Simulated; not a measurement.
# LiMg in the Bh ordering: electron–phonon coupling and resistivity, part 3 of 4

Each step names its level of theory.

So far, coupling constant λ: step 5 (electron–phonon run: q 2×2×1, k 6×6×3, scattering 12×12×8) 0.416; step 6 (k-mesh 9×9×4, q mesh 3×3×1, other occupations) 0.403. Also resistivity at 300 K (μΩ cm): step 5 9.75; step 6 9.50.

The structure was built from a prototype and need not be the compound's stable phase.

## (7) Resistivity: finite displacements, step 0.01 Å

Level of this step: DFT PBEsol, scalar-relativistic, plane waves, PAW.

Finite displacements in a supercell are the other road to force constants and couplings; here with the base functional.

input.yaml

```yaml
crystal:
  lattice:
    - [3.1045372305, 2.8385e-06, 0.0]
    - [-1.5522710735, 2.6886066894, 0.0]
    - [0.0, 0.0, 5.0401045859]
  atoms:
    - { symbol: Li, position: [0.3333333333, 0.6666666667, 0.25] }
    - { symbol: Mg, position: [0.6666666667, 0.3333333333, 0.75] }
kpoints:
  mp_grid: { grid: [6, 6, 3] }
hamiltonian:
  xc: pbesol
scf:
  occupations: { method: methfessel_paxton, width: 0.2 }
output:
  eigenvalues: true
phonons:
  method: fd
  supercell: [2, 2, 1]
  temperatures: { t_max: 1000, t_step: 50 }
  qpath:
    path:
      - [[0.0, 0.0, 0.0], [0.5, 0.0, 0.0], [0.33333333, 0.33333333, 0.0], [0.0, 0.0, 0.0], [0.0, 0.0, 0.5], [0.5, 0.0, 0.5], [0.33333333, 0.33333333, 0.5], [0.0, 0.0, 0.5]]
      - [[0.5, 0.0, 0.5], [0.5, 0.0, 0.0]]
      - [[0.33333333, 0.33333333, 0.5], [0.33333333, 0.33333333, 0.0]]
    npoints: 10
  electrical_resistivity:
    mesh: [12, 12, 8]
    temperatures: [20.0, 50.0, 77.0, 100.0, 150.0, 200.0, 300.0, 400.0, 600.0, 800.0]
  electron_occupations: "off"
  amplitude: 0.01
```

Launch:

```
$ dft run input.yaml --threads 4 --pin off --max-ram 8192MiB --backend cpu --events-out ev --progress --plain --runs-dir out
```

Numbers of over 12 decimals in the logs are rounded to 6 here.

What it wrote:

```text
[...]
Crystal: 8 atoms, lattice volume = 168.277 Å³
Basis set: ecut = 420 eV, 3335 PW (Γ), exchange–correlation on 90×90×72 points (8 copies of the dense FFT grid, shifted against one another)
Bands: 44, of which v1, the nominal top of the filled ones, is band 26 counted from 1 (25 counted from 0)
Symmetry: 48 space group operations
k-points: 6 of 27 (time reversal used)
[...]
SCF iter   1: F=—  HF=-8460.625244 eV  |F-HF|=—  |Δ(HF+E_count)|=         —  Δρ=3.97e-8  dr2=5.77e-12  ethr=1.92e-11  ⟨swp⟩=3.0  Hψ=679  notcnv=0
[...]
SCF iter   2: F=-8460.625244 eV  HF=-8460.625244 eV  |F-HF|=5.46e-12  |Δ(HF+E_count)|=  3.64e-12  S|Δr|=    0.00e0  Δρ=1.58e-8  dr2=9.65e-13  ethr=1.00e-12  ⟨swp⟩=4.2  Hψ=515  notcnv=0
SCF 1 converged in 2 iterations: F = -8460.625244 eV  dr2 = 9.65e-13
[...]
Symmetry: 1 space group operations
k-points: 14 of 27 (time reversal used)
[...]
SCF iter   6: F=-8460.625164 eV  HF=-8460.625164 eV  |F-HF|=1.82e-12  |Δ(HF+E_count)|=  2.18e-11  S|Δr|=    0.00e0  Δρ=6.92e-8  dr2=1.21e-11  ethr=1.00e-12  ⟨swp⟩=4.0  Hψ=1508  notcnv=0
SCF 2 converged in 6 iterations: F = -8460.625164 eV  dr2 = 1.21e-11
[...]
SCF iter   6: F=-8460.625101 eV  HF=-8460.625101 eV  |F-HF|=1.82e-12  |Δ(HF+E_count)|=  1.27e-11  S|Δr|=    0.00e0  Δρ=4.69e-8  dr2=6.78e-12  ethr=1.00e-12  ⟨swp⟩=4.0  Hψ=1503  notcnv=0
SCF 3 converged in 6 iterations: F = -8460.625101 eV  dr2 = 6.78e-12
[...]
Crystal: 2 atoms, lattice volume = 42.069 Å³
Basis set: ecut = 420 eV, 833 PW (Γ), exchange–correlation on 48×48×72 points (8 copies of the dense FFT grid, shifted against one another)
Bands: 11, of which v1, the nominal top of the filled ones, is band 7 counted from 1 (6 counted from 0)
Symmetry: 12 space group operations
k-points: 14 of 108 (time reversal used)
[...]
SCF iter   1: F=—  HF=-2115.157652 eV  |F-HF|=—  |Δ(HF+E_count)|=         —  Δρ=1.91e-3  dr2=8.93e-4  ethr=1.77e-3  ⟨swp⟩=5.0  Hψ=847  notcnv=0
[...]
SCF iter   6: F=-2115.156311 eV  HF=-2115.156311 eV  |F-HF|=2.12e-10  |Δ(HF+E_count)|=  6.00e-11  S|Δr|=    0.00e0  Δρ=4.97e-7  dr2=2.88e-10  ethr=7.69e-12  ⟨swp⟩=2.6  Hψ=314  notcnv=0
SCF 4 converged in 6 iterations: F = -2115.156311 eV  dr2 = 2.88e-10
[...]
SCF converged after 2 iterations
[...]
Free energy (F): -8460.625244 eV
[...]
Internal energy: -8460.598917 eV  (E = F + TS)
E sigma→0 (E₀):  -8460.618662 eV
Entropy (-TS):   -0.026326 eV (-3.291 meV/atom)
Fermi energy:    3.865511 eV
[...]
--- Band table (eV; the first three rows and the last of 6) ---
  k-point 0: bands = [... 22 lower, 2.2766, 2.2766, 2.6820, 2.8261, 2.8261, 2.8261, 4.6699, 7.1351, ... 14 higher]
  k-point 1: bands = [... 22 lower, 2.7546, 2.7546, 2.7546, 3.1099, 3.1099, 3.1099, 4.9094, 4.9094, ... 14 higher]
  k-point 2: bands = [... 22 lower, 1.5108, 1.5108, 3.2254, 4.5309, 4.5309, 4.8503, 5.0140, 5.3751, ... 14 higher]
  k-point 5: bands = [... 22 lower, -0.2090, 2.3270, 2.3270, 2.3270, 4.2556, 4.3423, 4.7917, 6.4353, ... 14 higher]
--- Phonons: 2 displaced members + reference (amplitude 0.01 Å, Σ member SCF iterations 12) ---
  symmetry images taken by strict's conditions (phonons.symmetry_images: auto; settled by the scattering of the electrons by the phonons, which is asked for)
  ASR residual: 3.657e-4 → 0.000e0 eV/Å²; symmetrization residual: 4.464e-5 eV/Å²
  largest component of a force at the reference: 1.0e-18 eV/Å
  ASR residual per site (eV/Å²): 3.66e-4 6.45e-5
  Γ frequencies (cm⁻¹): 0.00 0.00 0.00 146.42 146.42 313.22
[...]
--- Electrical resistivity: potentials and phonons of a 2×2×1 supercell ---
[...]
at the Fermi level of each mesh (of a tensor a third of its trace):
[...]
12×12×8                     0.4537              6.4716    0.4162    0.3748          18.653
          6×6×4                     0.3329              5.1871    0.2861    0.2699          20.882
  resistivity on the deck's mesh, µΩ·cm:
[...]
20.00     7.4343e-3              no     8.2693e-3     8.2692e-3     5.7644e-3       2.6895e-2         1.0453e-2
     50.00     3.2507e-1              no     3.2820e-1     3.2820e-1     3.1881e-1       4.8408e-1         3.6928e-1
     77.00      1.0705e0              no      1.0514e0      1.0514e0      1.1086e0        1.3383e0          1.1850e0
    100.00      1.9098e0              no      1.8591e0      1.8591e0      2.0110e0        2.2189e0          2.0966e0
    150.00      3.9287e0              no      3.7858e0      3.7858e0      4.2145e0        4.2473e0          4.2891e0
    200.00      5.9319e0              no      5.6865e0      5.6864e0      6.4227e0        6.2540e0          6.4676e0
    300.00      9.7488e0              no      9.3055e0      9.3055e0      1.0635e1        1.0134e1          1.0624e1
    400.00      1.3429e1              no      1.2801e1      1.2801e1      1.4686e1        1.3919e1          1.4638e1
    600.00      2.0643e1              no      1.9660e1      1.9660e1      2.2610e1        2.1388e1          2.2522e1
    800.00      2.7744e1              no      2.6402e1      2.6402e1      3.0429e1        2.8781e1          3.0316e1
[...]
vibrations of 4 cells: unjudged by the run; compare a larger repeat
[...]
```

It took 14 s on 4 threads of Arm Neoverse V2, shared host; peak memory 0.5 GiB; 50 s of CPU time.

Numbers from this step:

- zero point energy: 0.07652 eV/cell
- highest frequency, solved or plainly interpolated: 313.2 cm⁻¹
- Debye temperature (second moment): 403 K
- resistivity at 300 K: 9.749 μΩ cm, mean of the axes
- coupling constant λ: 0.4162
- density of states at the Fermi level: 0.4537 states/eV a spin and cell
- log mean phonon energy ħω_log: 18.65 meV
- transport coupling constant λ_tr: 0.3912, 0.3912, 0.3421 (xx, yy, zz)
- Drude plasma energy: 6.737, 6.737, 5.906 eV (xx, yy, zz)
- resistivity times mean free path: 9.889, 9.889, 13.12 × 10⁻¹⁶ Ω m² (xx, yy, zz)
- second-moment phonon energy ħω₂: 22.99 meV, from the broadened α²F curve
- coupling λ by branch: 0.0977, 0.0925, 0.0699, 0.0657, 0.0527, 0.0376 (branches by rank of frequency)

The Eliashberg function α²F has structure finer than the step of the table below, so its rows give means over 2 meV, whole bins alone (the curve runs from 0.152 to 38.7 meV). Peaks (meV: height): α²F 18.1: 0.665, 32.0: 0.299, 36.0: 0.486; α²F tr 18.1: 0.631, 32.0: 0.235, 36.0: 0.622.

The Eliashberg function α²F by phonon energy; means over each step:

| phonon energy (meV) | α²F | α²F tr |
| --- | --- | --- |
| 2 | 5.6e-4 | 2.9e-4 |
| 4 | 0.00690 | 0.00383 |
| 6 | 0.0178 | 0.0132 |
| 8 | 0.0339 | 0.0290 |
| 10 | 0.0484 | 0.0419 |
| 12 | 0.0654 | 0.0552 |
| 14 | 0.0997 | 0.0853 |
| 16 | 0.179 | 0.152 |
| 18 | 0.315 | 0.282 |
| 20 | 0.104 | 0.104 |
| 22 | 0.0967 | 0.100 |
| 24 | 0.102 | 0.105 |
| 26 | 0.111 | 0.115 |
| 28 | 0.134 | 0.126 |
| 30 | 0.147 | 0.131 |
| 32 | 0.197 | 0.165 |
| 34 | 0.0907 | 0.0764 |
| 36 | 0.354 | 0.360 |

By its own test the run is not converged in the mesh. λ = 0.416 and 9.75 μΩ cm at 300 K, against 0.416 and 9.75 in the run with q 2×2×1, k 6×6×3, scattering 12×12×8 (+0.0 % and +0.0 %). By the run's own test λ moves by 31 % between its two finest scattering meshes.

## (8) Coupling and resistivity: D4 dispersion

A dispersion correction changes the cell and the soft modes.

This step: DFT PBEsol+D4, scalar-relativistic, plane waves, PAW.

Changes to input.yaml since step 7:

```diff
@@ -2,5 +2,5 @@
   lattice:
-    - [3.1045372305, 2.8385e-06, 0.0]
-    - [-1.5522710735, 2.6886066894, 0.0]
-    - [0.0, 0.0, 5.0401045859]
+    - [3.0971769857, 2.8318e-06, 0.0]
+    - [-1.5485909452, 2.6822325338, 0.0]
+    - [0.0, 0.0, 5.0235422733]
   atoms:
@@ -12,2 +12,3 @@
   xc: pbesol
+  dispersion: d4
 scf:
@@ -17,4 +18,4 @@
 phonons:
-  method: fd
-  supercell: [2, 2, 1]
+  method: dfpt
+  qmesh: [2, 2, 1]
   temperatures: { t_max: 1000, t_step: 50 }
@@ -30,2 +31 @@
   electron_occupations: "off"
-  amplitude: 0.01
```

What it wrote:

```text
[...]
Crystal: 2 atoms, lattice volume = 41.732 Å³
Basis set: ecut = 420 eV, 785 PW (Γ), exchange–correlation on 48×48×72 points (8 copies of the dense FFT grid, shifted against one another)
Bands: 11, of which v1, the nominal top of the filled ones, is band 7 counted from 1 (6 counted from 0)
Symmetry: 12 space group operations
k-points: 14 of 108 (time reversal used)
[...]
SCF iter   1: F=—  HF=-2115.209784 eV  |F-HF|=—  |Δ(HF+E_count)|=         —  Δρ=1.94e-3  dr2=9.13e-4  ethr=1.77e-3  ⟨swp⟩=5.0  Hψ=853  notcnv=0
[...]
SCF iter   7: F=-2115.208425 eV  HF=-2115.208425 eV  |F-HF|=0.00e0  |Δ(HF+E_count)|=  1.32e-11  S|Δr|=    0.00e0  Δρ=2.86e-8  dr2=2.37e-13  ethr=1.00e-12  ⟨swp⟩=5.1  Hψ=613  notcnv=0
SCF 1 converged in 7 iterations: F = -2115.208425 eV  dr2 = 2.37e-13
[...]
SCF iter   1: F=—  HF=-2115.209784 eV  |F-HF|=—  |Δ(HF+E_count)|=         —  Δρ=1.94e-3  dr2=9.13e-4  ethr=1.77e-3  ⟨swp⟩=5.0  Hψ=853  notcnv=0
[...]
SCF iter   7: F=-2115.208425 eV  HF=-2115.208425 eV  |F-HF|=4.55e-13  |Δ(HF+E_count)|=  1.32e-11  S|Δr|=    0.00e0  Δρ=2.86e-8  dr2=2.36e-13  ethr=1.00e-12  ⟨swp⟩=2.8  Hψ=317  notcnv=0
SCF 2 converged in 7 iterations: F = -2115.208425 eV  dr2 = 2.36e-13
[...]
SCF converged after 7 iterations
[...]
Free energy (F): -2115.208425 eV
[...]
Internal energy: -2115.201871 eV  (E = F + TS)
E sigma→0 (E₀):  -2115.206787 eV
Entropy (-TS):   -0.006554 eV (-3.277 meV/atom)
Fermi energy:    3.911080 eV
[...]
--- Band table (eV; the first three rows and the last of 14) ---
  k-point 0: bands = [... 3 lower, -38.8719, -38.8719, -2.1911, 2.7265, 4.7372, 15.2212, 15.2212, 17.0201]
  k-point 1: bands = [... 3 lower, -38.8719, -38.8719, -1.8584, 0.9807, 7.8134, 13.1645, 15.7856, 15.7856]
  k-point 2: bands = [... 3 lower, -38.8806, -38.8741, -1.6430, 3.2722, 5.0808, 11.2680, 13.4657, 15.1094]
  k-point 13: bands = [... 3 lower, -38.8961, -38.8854, 4.3035, 4.3887, 4.8457, 6.4912, 7.0674, 8.4339]
[...]
ASR residual: 3.589e-5 → 0.000e0 eV/Å²; symmetrization residual: 1.270e-7 eV/Å²
  pairwise dispersion correction: d4 (s6 = 1.0, s8 = 1.71885698, s9 = 1.0, a1 = 0.47901421, a2_bohr = 5.96771589), with the weights of each atom's references fixed at the reference crystal's, and the forces and stress that the weights' published response gives there kept as a pressure on the atom's counted neighbours (hamiltonian.dispersion)
  ASR residual per site (eV/Å²): 1.05e-6 3.59e-5
  Γ frequencies (cm⁻¹): 0.00 0.00 0.00 147.71 147.71 317.30
--- Phonons (arbitrary-q DFPT): 2 irreducible q on the 2×2×1 mesh ---
[...]
interpolated dispersion: 93 rows × 6 modes
[...]
--- Electrical resistivity: potentials and phonons of a 2×2×1 supercell ---
[...]
at the Fermi level of each mesh (of a tensor a third of its trace):
[...]
12×12×8                     0.4532              6.4869    0.4145    0.3748          18.764
          6×6×4                     0.3324              5.2050    0.2845    0.2693          21.026
  resistivity on the deck's mesh, µΩ·cm:
[...]
20.00     7.1286e-3              no     7.9494e-3     7.9494e-3     5.4870e-3       2.6496e-2         1.0048e-2
     50.00     3.1735e-1              no     3.2182e-1     3.2182e-1     3.0839e-1       4.7697e-1         3.5959e-1
     77.00      1.0512e0              no      1.0366e0      1.0366e0      1.0804e0        1.3219e0          1.1597e0
    100.00      1.8811e0              no      1.8382e0      1.8382e0      1.9669e0        2.1952e0          2.0573e0
    150.00      3.8850e0              no      3.7572e0      3.7571e0      4.1406e0        4.2111e0          4.2236e0
    200.00      5.8772e0              no      5.6536e0      5.6536e0      6.3244e0        6.2079e0          6.3803e0
    300.00      9.6739e0              no      9.2649e0      9.2649e0      1.0492e1        1.0069e1          1.0496e1
    400.00      1.3333e1              no      1.2751e1      1.2751e1      1.4497e1        1.3835e1          1.4469e1
    600.00      2.0499e1              no      1.9586e1      1.9586e1      2.2323e1        2.1262e1          2.2268e1
    800.00      2.7544e1              no      2.6297e1      2.6297e1      3.0039e1        2.8606e1          2.9968e1
[...]
vibrations of 4 cells: unjudged by the run; compare a larger repeat
[...]
```

Run time: 15 s. Hardware: 4 threads; peak memory 0.49 GiB; 53 s of CPU time.

Numbers from this step:

* volume per atom: 20.87 Å³
* zero point energy: 0.07727 eV/cell
* highest frequency, solved or plainly interpolated: 317.3 cm⁻¹
* Debye temperature (second moment): 407 K
* resistivity at 300 K: 9.674 μΩ cm, mean of the axes
* coupling constant λ: 0.4145
* density of states at the Fermi level: 0.4532 states/eV a spin and cell
* log mean phonon energy ħω_log: 18.76 meV
* transport coupling constant λ_tr: 0.3917, 0.3917, 0.3408 (xx, yy, zz)
* Drude plasma energy: 6.749, 6.749, 5.927 eV (xx, yy, zz)
* resistivity times mean free path: 9.843, 9.843, 13.03 × 10⁻¹⁶ Ω m² (xx, yy, zz)
* second-moment phonon energy ħω₂: 23.16 meV, from the broadened α²F curve
* coupling λ by branch: 0.0982, 0.0916, 0.0698, 0.0654, 0.053, 0.0364 (branches by rank of frequency)

Phonon-limited, linearised Boltzmann equation on a 12x12x8 mesh. Table of resistivity by temperature; values in μΩ cm:

| temperature (K) | along x | along z |
| --- | --- | --- |
| 20 | 0.00795 | 0.00549 |
| 50 | 0.322 | 0.308 |
| 77 | 1.04 | 1.08 |
| 100 | 1.84 | 1.97 |
| 150 | 3.76 | 4.14 |
| 200 | 5.65 | 6.32 |
| 300 | 9.27 | 10.5 |
| 400 | 12.8 | 14.5 |
| 600 | 19.6 | 22.3 |
| 800 | 26.3 | 30.0 |

By its own test the run is not converged in the mesh. λ = 0.414 and 9.67 μΩ cm at 300 K, against 0.416 and 9.75 in the run with q 2×2×1, k 6×6×3, scattering 12×12×8 (-0.4 % and -0.8 %). By the run's own test λ moves by 31 % between its two finest scattering meshes.

## (9) Electron–phonon run: q 3×3×2, k 12×12×6, scattering 18×18×8

The next rung changes the q mesh, which sets the reach of the force constants and couplings; the k mesh of the density and its response; the scattering mesh, which samples the Fermi surface.

This step: DFT PBEsol, scalar-relativistic, plane waves, PAW.

Changes to input.yaml since step 8:

```diff
@@ -2,5 +2,5 @@
   lattice:
-    - [3.0971769857, 2.8318e-06, 0.0]
-    - [-1.5485909452, 2.6822325338, 0.0]
-    - [0.0, 0.0, 5.0235422733]
+    - [3.1045372305, 2.8385e-06, 0.0]
+    - [-1.5522710735, 2.6886066894, 0.0]
+    - [0.0, 0.0, 5.0401045859]
   atoms:
@@ -9,6 +9,5 @@
 kpoints:
-  mp_grid: { grid: [6, 6, 3] }
+  mp_grid: { grid: [12, 12, 6] }
 hamiltonian:
   xc: pbesol
-  dispersion: d4
 scf:
@@ -19,3 +18,3 @@
   method: dfpt
-  qmesh: [2, 2, 1]
+  qmesh: [3, 3, 2]
   temperatures: { t_max: 1000, t_step: 50 }
@@ -28,4 +27,3 @@
   electrical_resistivity:
-    mesh: [12, 12, 8]
+    mesh: [18, 18, 8]
     temperatures: [20.0, 50.0, 77.0, 100.0, 150.0, 200.0, 300.0, 400.0, 600.0, 800.0]
-  electron_occupations: "off"
```

What it wrote:

```text
[...]
Crystal: 2 atoms, lattice volume = 42.069 Å³
Basis set: ecut = 420 eV, 833 PW (Γ), exchange–correlation on 48×48×72 points (8 copies of the dense FFT grid, shifted against one another)
Bands: 11, of which v1, the nominal top of the filled ones, is band 7 counted from 1 (6 counted from 0)
Symmetry: 12 space group operations
k-points: 76 of 864 (time reversal used)
[...]
400.00      1.3808e1              no      1.2394e1      1.2394e1      1.6635e1        1.4277e1          1.3849e1
    600.00      2.0897e1              no      1.8757e1      1.8757e1      2.5176e1        2.1654e1          2.1010e1
    800.00      2.7730e1              no      2.4892e1      2.4892e1      3.3406e1        2.8843e1          2.7948e1
[...]
vibrations of 18 cells: unjudged by the run; compare a larger repeat
[...]
[key lines of the parts left out:]
SCF converged after 8 iterations
Free energy (F): -2115.104283 eV
Fermi energy:    3.492371 eV
```

Elapsed: 2.4 min, on 4 threads; peak memory 1.6 GiB.

This step gave:

```
volume per atom                                   : 21.03 Å³
zero point energy                                 : 0.07493 eV/cell
highest frequency, solved or plainly interpolated : 313.2 cm⁻¹
Debye temperature (second moment)                 : 398 K
resistivity at 300 K                              : 10.11 μΩ cm, mean of the axes
coupling constant λ                               : 0.4341
density of states at the Fermi level              : 0.5024 states/eV a spin and cell
log mean phonon energy ħω_log                     : 17.4 meV
transport coupling constant λ_tr                  : 0.4402, 0.4402, 0.3964 (xx, yy, zz)
Drude plasma energy                               : 7.265, 7.265, 5.953 eV (xx, yy, zz)
resistivity times mean free path                  : 8.543, 8.543, 12.75 × 10⁻¹⁶ Ω m² (xx, yy, zz)
second-moment phonon energy ħω₂                   : 22.31 meV, from the broadened α²F curve
coupling λ by branch                              : 0.128, 0.0713, 0.076, 0.0617, 0.0553, 0.042 (branches by rank of frequency)
```

(Continued in part 4 of 4.)

[Logs are printed without paths, hosts, clocks, repeated set-up lines and the standing remarks that a program may print on its own settings, such as how far it seeks lower states.]

[Hosts, paths, dates, database ids (printed as entryN), source tags and the programs' standing remarks are cut or masked in the printed files.]
